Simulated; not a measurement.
# One crystal, many levels of theory: PtSSe/PtSSe (1T bilayer)

Aim: the gap of PtSSe/PtSSe (1T bilayer) at several levels of theory on one structure, with the time that each takes.

Calculated with an electronic-structure code; density functionals, hybrids and G0W0, plane waves, PAW.

### 1. The structure

The cell holds 6 atoms: 2 Pt, 2 S and 2 Se. Cell: a = 3.588 Å, b = 3.588 Å, c = 40.000 Å, α = 90.0°, β = 90.0°, γ = 120.0°. Regions: layer 1 (PtSSe), 3 atoms (1 Pt, 1 S and 1 Se); layer 2 (PtSSe), 3 atoms (1 Pt, 1 S and 1 Se). Vacuum lies along c.

The structure was relaxed with PBEsol-D3(BJ). At the settings of the band run the largest force is still 0.08 eV/Å. The runs that relaxed it are not among those shown. Spin-orbit coupling is left out unless a step names it. The Coulomb interaction is cut off across the vacuum.

The logs state that the PAW files were generated under PBE.

### 2. PBEsol on the 6×6×1 mesh

Levels along a band path and on the mesh show where this functional puts the band edges.

This step: DFT, PBEsol, plane waves, PAW; PAW set soft_1.

Input file input.yaml:

```yaml
crystal:
  lattice:
    - [3.5881508399, 0.0, 0.0]
    - [-1.7940754199, 3.10742978, 0.0]
    - [0.0, 0.0, 40.0]
  atoms:
    - { symbol: Pt, position: [0.0, 0.0, 0.4286556576] }
    - { symbol: S, position: [0.3333333333, 0.6666666667, 0.4586162139] }
    - { symbol: Se, position: [0.6666666667, 0.3333333333, 0.3951504528] }
    - { symbol: Pt, position: [0.6666666667, 0.3333333333, 0.5713443424] }
    - { symbol: S, position: [0.3333333333, 0.6666666667, 0.5413837861] }
    - { symbol: Se, position: [0.0, 0.0, 0.6048495472] }
  periodic: [true, true, false]
kpoints:
  mp_grid: { grid: [6, 6, 1] }
  band_path:
    path:
      - [0, 0, 0]
      - [0.5, 0, 0]
      - [0.3333333333333, 0.3333333333333, 0]
      - [0, 0, 0]
    npoints: 10
hamiltonian:
  xc: pbesol
  pseudopotentials: { kind: paw, paw: { folder: soft_1 }, xc_functional: pbe }
scf:
  occupations: { method: fermi_dirac, width: 0.02 }
  n_extra_bands: 6
output:
  eigenvalues: true
  forces: true
  stress: true
  write_density: true
  write_potential: true
  elf: true
  volumetric_format: npy
```

Launch:

```console
dft run input.yaml --threads 8 --pin off --max-ram 17510MiB --backend cpu --events-out ev --progress --plain --runs-dir out
```

Numbers of over 12 decimals in the logs are rounded to 6 here.

The log of the run:

```text
scf.n_extra_bands = 6 over 40 filled bands (N_el = 80.0): the run solves 46 bands
Engine: dft, aarch64-unknown-linux-gnu
Pseudopotentials: kind: paw
Pseudopotential: Pt, paw, valence charge 18, recommended cutoff 420 eV (normal), soft_1/Pt.paw
Pseudopotential: S, paw, valence charge 6, recommended cutoff 420 eV (normal), soft_1/S.paw
Pseudopotential: Se, paw, valence charge 16, recommended cutoff 420 eV (normal), soft_1/Se.paw
Functional definition: PBEsol
  exchange = pbesol_x
  correlation = pbesol_c
Crystal: 6 atoms, lattice volume = 445.997 Å³
Basis set: ecut = 420 eV, 8575 PW (Γ), exchange–correlation on 48×48×540 points (8 copies of the dense FFT grid, shifted against one another)
Bands: 46, of which v1, the nominal top of the filled ones, is band 40 counted from 1 (39 counted from 0)
Symmetry: 12 space group operations
Space group: P-3m1 (ITA 164), of the structure as read, at distance tolerance 7.6e-5 Å
k-points: 7 of 36
Non-local potential: Pt, projectors of the file, l = 0: 3, l = 1: 2, l = 2: 2, l = 3: 1
Non-local potential: S, projectors of the file, l = 0: 2, l = 1: 2, l = 2: 1
Non-local potential: Se, projectors of the file, l = 0: 2, l = 1: 2, l = 2: 3, l = 3: 1
PAW form: soft (Blöchl's): semilocal exchange-correlation on the pseudo side does not see the compensation charge
PAW frozen core: Pt, regenerated for the run's functional, and the local potential with it (the file was generated under x = pbe(κ = 0.804, μ = 0.219515), c = pbe(β = 0.066725))
PAW frozen core: S, regenerated for the run's functional, and the local potential with it (the file was generated under x = pbe(κ = 0.804, μ = 0.219515), c = pbe(β = 0.066725))
PAW frozen core: Se, regenerated for the run's functional, and the local potential with it (the file was generated under x = pbe(κ = 0.804, μ = 0.219515), c = pbe(β = 0.066725))
PAW one-centre angular grid: Pt, 590 points (default); XC on 64 Gauss nodes
PAW one-centre angular grid: S, 110 points (default); XC on 64 Gauss nodes
PAW one-centre angular grid: Se, 590 points (default); XC on 64 Gauss nodes
Initial density: superposition of atomic densities (neutral atoms: chi_scale 0, normalization atom)
Initial wavefunctions: pseudopotential atomic-orbital guess
Functional: x = pbesol(κ = 0.804, μ = 0.123457), c = pbesol(β = 0.046)
SCF iter   1: F=—  HF=-37393.376650 eV  |F-HF|=—  |Δ(HF+E_count)|=         —  Δρ=4.64e-2  dr2=1.12e1  ethr=3.10e-3  ⟨swp⟩=16.7  Hψ=2083  notcnv=0
preconditioner: auto → Resta (q_TF=auto, 2.049 Å⁻¹)  ε∞=2.9  [insulator: Δε(μ)=1.510 eV  Ē_g=8.423 eV  σ=0.020 eV  W_gap=1.00  n_scr=56 (ndim 8)  ℏωp=11.7 eV  f_vac=0.699  D(μ)=0.00/eV (n_scr^D=0)  ε∞_Penn≈2.9  vacuum switching on, ρ_ref=5.1e-3 e/Å³]
SCF iter   2: F=—  HF=-37391.949841 eV  |F-HF|=—  |Δ(HF+E_count)|=    1.43e0  Δρ=2.27e-2  dr2=4.29e0  ethr=3.10e-3  ⟨swp⟩=4.7  Hψ=935  notcnv=0  defer=14
SCF iter   3: F=—  HF=-37391.191572 eV  |F-HF|=—  |Δ(HF+E_count)|=   7.58e-1  Δρ=1.00e-2  dr2=2.90e-1  ethr=3.10e-3  ⟨swp⟩=3.7  Hψ=640  notcnv=0  defer=13
SCF iter   4: F=—  HF=-37391.194533 eV  |F-HF|=—  |Δ(HF+E_count)|=   2.96e-3  Δρ=5.29e-3  dr2=3.84e-1  ethr=3.63e-4  ⟨swp⟩=3.9  Hψ=738  notcnv=0  defer=13
SCF iter   5: F=—  HF=-37391.159453 eV  |F-HF|=—  |Δ(HF+E_count)|=   3.51e-2  Δρ=1.09e-3  dr2=9.07e-3  ethr=3.63e-4  ⟨swp⟩=3.4  Hψ=432  notcnv=0  defer=13
SCF iter   6: F=—  HF=-37391.158581 eV  |F-HF|=—  |Δ(HF+E_count)|=   8.72e-4  Δρ=2.88e-4  dr2=5.90e-4  ethr=1.13e-5  ⟨swp⟩=4.0  Hψ=853  notcnv=0  defer=13
SCF iter   7: F=—  HF=-37391.158733 eV  |F-HF|=—  |Δ(HF+E_count)|=   1.52e-4  Δρ=1.09e-4  dr2=8.99e-5  ethr=7.38e-7  ⟨swp⟩=3.6  Hψ=756  notcnv=0  defer=13
SCF iter   8: F=—  HF=-37391.158819 eV  |F-HF|=—  |Δ(HF+E_count)|=   8.57e-5  Δρ=4.40e-5  dr2=1.02e-5  ethr=1.12e-7  ⟨swp⟩=3.0  Hψ=636  notcnv=0  defer=13
SCF iter   9: F=—  HF=-37391.158822 eV  |F-HF|=—  |Δ(HF+E_count)|=   3.64e-6  Δρ=1.84e-5  dr2=1.81e-6  ethr=1.27e-8  ⟨swp⟩=3.0  Hψ=752  notcnv=0  defer=13
SCF iter  10: F=—  HF=-37391.158822 eV  |F-HF|=—  |Δ(HF+E_count)|=   3.98e-7  Δρ=4.08e-6  dr2=1.07e-7  ethr=2.27e-9  ⟨swp⟩=3.0  Hψ=688  notcnv=0  defer=13
SCF iter  11: F=-37391.158822 eV  HF=-37391.158822 eV  |F-HF|=3.81e-9  |Δ(HF+E_count)|=   8.68e-8  Δρ=1.01e-6  dr2=1.43e-8  ethr=1.25e-10  ⟨swp⟩=28.3  Hψ=3470  notcnv=0
SCF 1 converged in 11 iterations: F = -37391.158822 eV  dr2 = 1.43e-8
[...]
NSCF: frozen V_eff on 31 k-points
WARN: The output density's exchange-correlation potential varies sharply where the density is thin. Do not read a vacuum level from v_tot or v_xc, or from such a field of the output density. On a cell that repeats whose density bears no net charge and no dipole along the vacuum's axis use v_es (v_loc + v_h of the components); under efield.dipole_correction with no amplitude use v_es + v_field, which holds any externa [...]
SCF converged after 11 iterations
Free energy (F): -37391.158822 eV
Harris-Foulkes:  -37391.158822 eV  (|F-HF|=3.81e-9)
Internal energy: -37391.158822 eV  (E = F + TS)
E sigma→0 (E₀):  -37391.158822 eV
Fermi energy:    -4.567478 eV
--- Per-component energies (eV) ---
  E_band       = -2642.597503
  E_kinetic    = 1625.230621
  E_local      = -331676.036294  (includes V_loc(G=0)·N_el)
  E_nonlocal   = -222.200574
  E_hartree    = 164778.359692
  E_xc         = -806.953977
  E_vxc        = -887.296312  (∫ρ·V_xc dr)
  E_paw        = -24049.084234  (= ΣΔE_a)
  E_vpaw       = -1039.020766  (= ΣTr[D̂ρ^β])
  E_aug_tail   = 0.001492  (compensation charges beyond the density's cutoff)
  E_ewald      = 152956.809587
  E_core_change = 2.714865  (= ΣΔE_core)
  E_smearing   = -0.000000  (= −TS)
  E_closure    = -0.000000  (closes the sum)
  Σ components = -37391.158822   (vs F -37391.158822, Δ=0.00e0)
--- Forces (eV/Å), atoms counted from 1 ---
  atom   1  Pt     0.00000000     0.00000000    -0.07680230
  atom   2  S      0.00000000    -0.00000000    -0.04301278
  atom   3  Se    -0.00000000     0.00000000    -0.05876285
  atom   4  Pt     0.00000000    -0.00000000     0.07680230
  atom   5  S     -0.00000000     0.00000000     0.04301278
  atom   6  Se     0.00000000    -0.00000000     0.05876285
  max |Σ_I F_I| component: 2.08e-17 eV/Å
--- 2D stress c σ (N/m, compression-positive) ---
        2.415011      -0.000000       0.000000
       -0.000000       2.415011       0.000000
        0.000000       0.000000       0.000000
  P = ½ c Tr σ = 2.4150 N/m
--- Band table (eV; the first three rows and the last of 7) ---
  k-point 0: bands = [... 36 lower, -5.8009, -5.7194, -5.7194, -5.5889, -2.4891, -2.4891, -2.3726, -2.3726, ... 2 higher]
  k-point 1: bands = [... 36 lower, -5.9251, -5.8030, -5.7280, -5.0745, -3.8903, -3.6824, -2.8566, -2.7404, ... 2 higher]
  k-point 2: bands = [... 36 lower, -6.5453, -6.4865, -6.4388, -5.8944, -3.8210, -3.4045, -2.9204, -2.7882, ... 2 higher]
  k-point 6: bands = [... 36 lower, -6.6779, -6.6779, -6.6503, -6.1309, -4.0824, -3.7738, -3.4373, -3.4373, ... 2 higher]
```

Elapsed: 4.7 s, on 8 threads of Arm Neoverse V1, shared host; peak memory 1.2 GiB; 34 s of CPU time.

This step gave:

| Item | Value |
| --- | --- |
| filled bands | 40 |
| gap | 0.7919 eV |
| valence top at | k = (0.100, 0.100, 0.000) |
| conduction bottom at | k = (0.250, 0.000, 0.000) |
| least direct gap | 1.012 eV |
| cell height | 40 Å |
| thickness between outer atoms | 8.388 Å |
| ionisation potential (top face) | 5.037 eV |
| electron affinity (top face) | 4.245 eV |

Over mesh and path the gap is 0.792 eV, from k = (0.100, 0.100, 0.000) to k = (0.250, 0.000, 0.000). The least direct gap found is 1.012 eV, at k = (0.200, 0.000, 0.000). On the 6×6×1 mesh alone the same run gives 0.992 eV, so that mesh misses an edge of PBEsol: 0.992 − 0.792 = +0.200 eV. The program's warnings for this run: xc potential rough in thin density.

### 3. PBEsol+SOC on the 6×6×1 mesh

This run has two-component orbitals with spin-orbit coupling.

This step: DFT, PBEsol with spin-orbit coupling, plane waves, PAW; PAW set soft_1.

Changes to input.yaml since step 2:

```diff
@@ -17,13 +17,18 @@
     path:
-      - [0, 0, 0]
-      - [0.5, 0, 0]
-      - [0.3333333333333, 0.3333333333333, 0]
-      - [0, 0, 0]
-    npoints: 10
+      - [0.0, 0.0, 0.0]
+      - [0.5, 0.0, 0.0]
+      - [0.3333333333, 0.3333333333, 0.0]
+      - [0.1, 0.1, 0.0]
+      - [0.25, 0.0, 0.0]
+      - [0.2, 0.0, 0.0]
+    npoints: 1
 hamiltonian:
   xc: pbesol
-  pseudopotentials: { kind: paw, paw: { folder: soft_1 }, xc_functional: pbe }
+  pseudopotentials: { kind: paw_fr, paw: { folder: soft_1 }, xc_functional: pbe }
 scf:
   occupations: { method: fermi_dirac, width: 0.02 }
-  n_extra_bands: 6
+  n_extra_bands: 12
+magnetization:
+  noncollinear: true
+  spin_orbit: true
 output:
@@ -32,5 +37 @@
   stress: true
-  write_density: true
-  write_potential: true
-  elf: true
-  volumetric_format: npy
```

The log of the run:

```text
[...]
non-collinear run that drives no moment, with spin-orbit: no starting moment large enough to seed its density (crystal.atoms[].spin), no starting occupations that ask for one, no magnetisation constraint and no magnetic field, so the semilocal B_xc is pinned to zero
Crystal: 6 atoms, lattice volume = 445.997 Å³
Basis set: ecut = 420 eV, 8575 PW (Γ), exchange–correlation on 48×48×540 points (8 copies of the dense FFT grid, shifted against one another)
Bands: 92, of which v1, the nominal top of the filled ones, is band 80 counted from 1 (79 counted from 0)
Symmetry: 12 space group operations + 12 with time reversal
[...]
k-points: 7 of 36
Projection manifold: j_resolved (fully-relativistic pseudo-atomic orbitals)
[...]
atom   2  S      0.00000000     0.00000000    -0.02924966
  atom   3  Se    -0.00000000     0.00000000    -0.08000041
  atom   4  Pt    -0.00000000    -0.00000000     0.07275564
  atom   5  S     -0.00000000    -0.00000000     0.02924966
  atom   6  Se     0.00000000    -0.00000000     0.08000041
  max |Σ_I F_I| component: 1.39e-17 eV/Å
--- 2D stress c σ (N/m, compression-positive) ---
        2.441437      -0.000000       0.000000
       -0.000000       2.441437       0.000000
        0.000000       0.000000       0.000000
  P = ½ c Tr σ = 2.4414 N/m
--- Band table (eV; the first three rows and the last of 7) ---
  k-point 0: bands = [... 76 lower, -5.5734, -5.5734, -5.5724, -5.5724, -2.5532, -2.5532, -2.4461, -2.4461, ... 8 higher]
  k-point 1: bands = [... 76 lower, -5.6547, -5.6547, -5.0635, -5.0635, -3.8769, -3.8769, -3.6759, -3.6759, ... 8 higher]
  k-point 2: bands = [... 76 lower, -6.2508, -6.2508, -5.8278, -5.8278, -3.7957, -3.7957, -3.3937, -3.3937, ... 8 higher]
  k-point 6: bands = [... 76 lower, -6.5845, -6.5845, -6.0993, -6.0993, -4.0563, -4.0563, -3.7695, -3.7695, ... 8 higher]
[key lines of the parts left out:]
SCF converged after 11 iterations
Magnetization: |M| = 0.0000 μB,  M = (+0.0000, +0.0000, +0.0000) μB
Free energy (F): -37459.491451 eV
Fermi energy:    -4.548926 eV
```

Elapsed: 24 s, on 8 threads; peak memory 3.3 GiB.

This step gave:

```yaml
gap: 0.8165 eV
valence_top_at: k = (0.100, 0.100, 0.000)
conduction_bottom_at: k = (0.250, 0.000, 0.000)
least_direct_gap: 1.012 eV
cell_height: 40 Å
thickness_between_outer_atoms: 8.388 Å
ionisation_potential_top_face: 5.033 eV
electron_affinity_top_face: 4.216 eV
```

Over mesh and listed points the gap is 0.817 eV, from k = (0.100, 0.100, 0.000) to k = (0.250, 0.000, 0.000). The least direct gap found is 1.012 eV, at k = (0.200, 0.000, 0.000). On the 6×6×1 mesh alone the same run gives 1.007 eV, so that mesh misses an edge of PBEsol+SOC: 1.007 − 0.817 = +0.190 eV. PBEsol+SOC against PBEsol: 0.817 − 0.792 = +0.025 eV, with the same mesh, set of files (read in its fully relativistic form for the spin-orbit run) and cutoff, and both edges at the same k points. The spin-orbit run sees mesh and listed points alone, so its gap is an upper bound: the coupling can move an edge off these points, and the change over the zone, its sign included where it is small, is not known.

### 4. HSE06 on the 6×6×1 mesh

HSE06 mixes in a quarter of exact exchange at short range.

This step: DFT, HSE06, plane waves, PAW; PAW set soft_1.

Changes to input.yaml since step 3:

```diff
@@ -25,13 +25,8 @@
 hamiltonian:
-  xc: pbesol
-  pseudopotentials: { kind: paw_fr, paw: { folder: soft_1 }, xc_functional: pbe }
+  xc: hse06
+  pseudopotentials: { kind: paw, paw: { folder: soft_1 } }
 scf:
-  occupations: { method: fermi_dirac, width: 0.02 }
-  n_extra_bands: 12
-magnetization:
-  noncollinear: true
-  spin_orbit: true
+  occupations: { method: fixed }
+  n_extra_bands: 6
 output:
   eigenvalues: true
-  forces: true
-  stress: true
```

The log of the run:

```text
[...]
davidson cushion auto → on  (no smearing: the cushion is to keep the highest requested band from converging to the state above it; pin scf.eigensolver.cushion to override)
Crystal: 6 atoms, lattice volume = 445.997 Å³
Basis set: ecut = 420 eV, 8575 PW (Γ)
Bands: 46, of which v1, the nominal top of the filled ones, is band 40 counted from 1 (39 counted from 0)
Symmetry: 12 space group operations
[...]
k-points: 7 of 36
[...]
k-point 0: bands = [... 36 lower, -6.2418, -6.1552, -6.1552, -6.0630, -2.1902, -2.1902, -2.0653, -2.0653, ... 2 higher]
  k-point 1: bands = [... 36 lower, -6.5852, -6.3409, -6.2598, -5.5844, -3.6654, -3.4383, -2.5475, -2.4222, ... 2 higher]
  k-point 2: bands = [... 36 lower, -7.2389, -7.1725, -7.1192, -6.4944, -3.5616, -3.1553, -2.5996, -2.4554, ... 2 higher]
  k-point 6: bands = [... 36 lower, -7.6144, -7.5900, -7.5900, -6.9770, -3.8128, -3.5073, -3.1057, -3.1057, ... 2 higher]
  the weakly bound empty levels are not read free of the cell's end (exact_exchange)
[key lines of the parts left out:]
Free energy (F): -37802.156512 eV
Fermi energy:    -5.584447 eV
```

It took 1.7 min on 8 threads; peak memory 7.7 GiB.

Numbers from this step:

```yaml
gap: 1.544 eV
valence_top_at: k = (0.100, 0.100, 0.000)
conduction_bottom_at: k = (0.250, 0.000, 0.000)
least_direct_gap: 1.746 eV
ionisation_potential_top_face: 5.552 eV
electron_affinity_top_face: 4.008 eV
exact_exchange_fraction: 0.25
```

Over mesh and listed points the gap is 1.544 eV, from k = (0.100, 0.100, 0.000) to k = (0.250, 0.000, 0.000). The least direct gap found is 1.746 eV, at k = (0.200, 0.000, 0.000). On the 6×6×1 mesh alone the same run gives 1.772 eV, so that mesh misses an edge of HSE06: 1.772 − 1.544 = +0.228 eV. HSE06 against PBEsol: 1.544 − 0.792 = +0.752 eV, with the same mesh, files and cutoff, and both edges at the same k points.

(Continued in part 2 of 2.)

[Paths, hosts, dates, memory and timing lines, banners, echoed tables and standing remarks are left out of the program output.]

[Logs are printed without paths, hosts, clocks, repeated set-up lines and the standing remarks that a program may print on its own settings, such as how far it seeks lower states.]

[Runs of the session that timed out or met a known fault of the program may be left out.]

[Cells called generated may have been cut or substituted from an entry of the Crystallography Open Database or the Materials Project.]

[Hosts, paths, dates, database ids (printed as entryN), source tags and the programs' standing remarks are cut or masked in the printed files.]
